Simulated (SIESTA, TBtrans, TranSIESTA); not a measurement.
# Green-function transport: Cr chain with an N atom bridging one bond, part 6 of 6

Wanted: T(E) and the current-voltage curve of Cr chain with an N atom bridging one bond. The current runs along the third cell vector; the first and last atoms are layers of the leads.

SIESTA 5.4.2, TranSIESTA 5.4.2 and TBtrans 5.4.2; LDA, numerical atomic orbitals (DZP), PseudoDojo norm-conserving files converted to PSML; Green functions with half-infinite leads (the session's first sound run).

So far. Step 11 (The open system under bias, bias 1.2 V): The open region is not held to a fixed charge; it ends 0.025 electron over neutrality, which is small. Over a third of the bias falls in the electrode layers or within 2 Å of them; a longer scattering region was not tried. Step 12 (Transmission and current under bias, bias 1.2 V): The current is 90.7 μA for both spins, so I/V is 0.975 G0. TBtrans prints each spin apart.

### 15. The open system under bias

This step: LDA, numerical atomic orbitals (DZP), PseudoDojo norm-conserving files converted to PSML; open system by non-equilibrium Green functions (TranSIESTA 5.4.2).

This case is set to 4 V without a zero-bias run before it.

The input, DEV.fdf:

```
SystemLabel DEV
NumberOfAtoms 13
NumberOfSpecies 2
%block ChemicalSpeciesLabel
  1 24 Cr
  2 7 N
%endblock ChemicalSpeciesLabel
LatticeConstant 1.0 Ang
%block LatticeVectors
  9.000000 0.000000 0.000000
  0.000000 9.000000 0.000000
  0.000000 0.000000 29.000000
%endblock LatticeVectors
AtomicCoordinatesFormat Ang
%block AtomicCoordinatesAndAtomicSpecies
  4.500000 4.500000 1.200000 1
  4.500000 4.500000 3.600000 1
  4.500000 4.500000 6.000000 1
  4.500000 4.500000 8.400000 1
  4.500000 4.500000 10.800000 1
  4.500000 4.500000 13.200000 1
  5.650218 4.500000 14.500000 2
  4.500000 4.500000 15.800000 1
  4.500000 4.500000 18.200000 1
  4.500000 4.500000 20.600000 1
  4.500000 4.500000 23.000000 1
  4.500000 4.500000 25.400000 1
  4.500000 4.500000 27.800000 1
%endblock AtomicCoordinatesAndAtomicSpecies
%block DM.InitSpin
  1 4.00
  2 4.00
  3 4.00
  4 4.00
  5 4.00
  6 4.00
  8 4.00
  9 4.00
  10 4.00
  11 4.00
  12 4.00
  13 4.00
%endblock DM.InitSpin
XC.Functional LDA
XC.Authors PW92
PAO.BasisSize DZP
PAO.EnergyShift 0.01 Ry
PAO.SplitNorm 0.15
Mesh.Cutoff 300 Ry
ElectronicTemperature 300 K
Spin polarized
MaxSCFIterations 100
SCF.MustConverge true
SCF.DM.Tolerance 0.002
SCF.H.Tolerance 0.03 eV
TS.SCF.DM.Tolerance 0.0001
TS.SCF.H.Tolerance 3.675e-04 Ry
SCF.Mixer.Method Pulay
SCF.Mixer.Weight 0.05
SCF.Mixer.History 4
WriteMullikenPop 1
%block kgrid.MonkhorstPack
  1 0 0 0.0
  0 1 0 0.0
  0 0 6 0.0
%endblock kgrid.MonkhorstPack
%block TS.Elecs
  Left
  Right
%endblock TS.Elecs
%block TS.Elec.Left
  HS ELEC.TSHS
  DM-init bulk
  chemical-potential Left
  semi-inf-direction -A3
  electrode-position 1
  bulk true
  Eta 0.0001 eV
  Out-of-core true
  tbt.Out-of-core false
%endblock TS.Elec.Left
%block TS.Elec.Right
  HS ELEC.TSHS
  DM-init bulk
  chemical-potential Right
  semi-inf-direction +A3
  electrode-position end -1
  bulk true
  Eta 0.0001 eV
  Out-of-core true
  tbt.Out-of-core false
%endblock TS.Elec.Right
%block TS.ChemPots
  Left
  Right
%endblock TS.ChemPots
%block TS.ChemPot.Left
  mu V/2
  contour.eq
    begin
      C-Left
      T-Left
    end
%endblock TS.ChemPot.Left
%block TS.Contour.C-Left
  part circle
  from -90.0 eV + V/2 to -10 kT + V/2
  points 40
  method g-legendre
%endblock TS.Contour.C-Left
%block TS.Contour.T-Left
  part tail
  from prev to inf
  points 10
  method g-fermi
%endblock TS.Contour.T-Left
%block TS.ChemPot.Right
  mu -V/2
  contour.eq
    begin
      C-Right
      T-Right
    end
%endblock TS.ChemPot.Right
%block TS.Contour.C-Right
  part circle
  from -90.0 eV - V/2 to -10 kT - V/2
  points 40
  method g-legendre
%endblock TS.Contour.C-Right
%block TS.Contour.T-Right
  part tail
  from prev to inf
  points 10
  method g-fermi
%endblock TS.Contour.T-Right
TS.Elecs.Neglect.Principal true
TS.Contours.Eq.Pole 2.5 eV
%block TS.Contours.nEq
  neq
%endblock TS.Contours.nEq
%block TS.Contour.nEq.neq
  part line
  from -|V|/2 - 5 kT to |V|/2 + 5 kT
  delta 0.02 eV
  method mid-rule
%endblock TS.Contour.nEq.neq
SaveElectrostaticPotential true
DM.UseSaveDM true
SolutionMethod transiesta
TS.Voltage 4.0 eV
TS.SCF.dQ.Converge false
TS.Contours.nEq.Eta 0.005 eV
```

Run with:

```bash
> OMP_NUM_THREADS=1 mpirun -n 4 siesta DEV.fdf > main.v0.scf4.out
```

What it wrote:

```text
[citations, the echo of the input, basis dumps, timers and the abort block are left out]
Parallelisations: MPI
NetCDF support
NetCDF-4 support
Lua support
DFT-D3 support

Runtime information:

                           ***********************
                           *  WELCOME TO SIESTA  *
                           ***********************

 NOTE: Siesta V5 introduces some new defaults for basis-set generation
 NOTE: which might lead to slightly different numerical results.
 NOTE: Please see the manual for full details and compatibility measures.

reinit: Reading from file DEV.fdf

reinit: -----------------------------------------------------------------------
reinit: System Name:
reinit: -----------------------------------------------------------------------
reinit: System Label: DEV
reinit: -----------------------------------------------------------------------

NOTE on units for spin output:
{S} is the spin magnetic moment, in units of the Bohr magneton,
assuming a g-factor for the electron spin of exactly 2.
The spin magnetic moment is then numerically equal to the charge inbalance,
in units of electrons, between the spin-up and -down channels.

initatom: Reading input for the pseudopotentials and atomic orbitals ----------
Species number:   1 Atomic number:   24 Label: Cr
Species number:   2 Atomic number:    7 Label: N

Ground state valence configuration (from tables):   4s01  4p00  3d05  4f00
Ground state valence configuration (from tables):   2s02  2p03  3d00  4f00

---- Processing specs for species: Cr
Reading pseudopotential information in PSML from:
  Cr.psml
PSML file version: 1.1
Using libxc ids:    1  12
LDA--PW92 XC_LDA_X--XC_LDA_C_PW pw
Semicore shell(s) with  8 electrons included in the valence for Cr

---- Processing specs for species: N
Reading pseudopotential information in PSML from:
  N.psml
PSML file version: 1.1
Using libxc ids:    1  12
LDA--PW92 XC_LDA_X--XC_LDA_C_PW pw

---- Pseudopotential check for Cr

Pseudized shells:
3s( 2.00) rc: 1.30
3p( 6.00) rc: 1.30
[...]
Saving surface Green functions in: DEV.TSGFRight
 Estimated file size: 61.171 MB
 Lopez Sancho, Lopez Sancho & Rubio recursive surface self-energy calculation...
 Lopez Sancho, Lopez Sancho & Rubio: Mean/std iterations:    13.1362 /     6.7400
 Lopez Sancho, Lopez Sancho & Rubio: Min/Max iterations :          4 /         19
 Lopez Sancho, Lopez Sancho & Rubio: Mean/std iterations:    12.7884 /     6.5283
 Lopez Sancho, Lopez Sancho & Rubio: Min/Max iterations :          4 /         18
Done creating 'DEV.TSGFRight'.

                     ====================================
                        Single-point calculation
                     ====================================

superc: Internal auxiliary supercell:     1 x     1 x     3  =       3
superc: Number of atoms, orbitals, and projectors:     39    723    672

outcell: Unit cell vectors (Ang):
        9.000000    0.000000    0.000000
        0.000000    9.000000    0.000000
        0.000000    0.000000   29.000000

outcell: Cell vector modules (Ang)   :    9.000000    9.000000   29.000000
outcell: Cell angles (23,13,12) (deg):     90.0000     90.0000     90.0000
outcell: Cell volume (Ang**3)        :   2349.0000
refcount: 1>
new_DM -- step:     1
Initializing Density Matrix...

Attempting to read DM, EDM from TSDE file... Failed...
Attempting to read DM from file... Failed...
DM filled with atomic data (user-defined):
refcount: 1>

transiesta: Initialization run using siesta

ts: We highly recommend you to perform 0-bias calculations before *any* bias calculations

ts: You have to calculate the 0 V and re-use the TSDE from that calculation.
ts: You have to calculate the 0 V and re-use the TSDE from that calculation.
Stopping Program from Node:    0
Stopping Program from Node:    0
ts: You have to calculate the 0 V and re-use the TSDE from that calculation.
ts: You have to calculate the 0 V and re-use the TSDE from that calculation.
Stopping Program from Node:    1
Stopping Program from Node:    3
ts: You have to calculate the 0 V and re-use the TSDE from that calculation.
Stopping Program from Node:    3
ts: You have to calculate the 0 V and re-use the TSDE from that calculation.
Stopping Program from Node:    1
ts: You have to calculate the 0 V and re-use the TSDE from that calculation.
Stopping Program from Node:    2
ts: You have to calculate the 0 V and re-use the TSDE from that calculation.
Stopping Program from Node:    2
```

Wall time 6.5 s (4 MPI ranks of Arm Neoverse V1, shared host); peak memory 0.2 GiB.

The program refused the input before any cycle.

The fault put into the input: a first voltage of several volts (bias = [4.0]).

The program wants the density file of a run at 0 V, and none was at hand; from there the bias is raised in steps of some tenths of a volt.

### 16. Results

- conductance, first run: 1.69 G₀
- current at 1.2 V, first run: 90.7 μA

In words: The junction conducts 1.69 G0 at zero bias and carries 90.7 μA at 1.2 V. The junction passes 85 % of what the lead's channels allow. Its spin polarisation (up − down)/(up + down) at the Fermi level is 49 %, and it runs from 42 to 55 % within 0.08 eV. At 1.2 V the self-consistent current is 0.64 times what the zero-bias transmission gives. The geometry stands as built, unrelaxed; at zero bias the first case bears forces up to 1.8 eV/Å on atoms away from the electrode layers. The leads are evenly spaced chains of single atoms, an idealisation: real ones can dimerise or buckle. Of the session's 14 records, 1 is not shown: repeated electrode runs and relaxations, cycles of the same form as earlier ones, some side tests of settings, or summaries that rest on unsound runs.

[Logs are printed without paths, hosts, clocks, repeated set-up lines and the standing remarks that a program may print on its own settings, such as how far it seeks lower states.]

[Hosts, paths, dates, database ids (printed as entryN), source tags and the programs' standing remarks are cut or masked in the printed files.]

[The hand estimate by Mott's formula is printed only where it lies within 25 % of the full integral.]
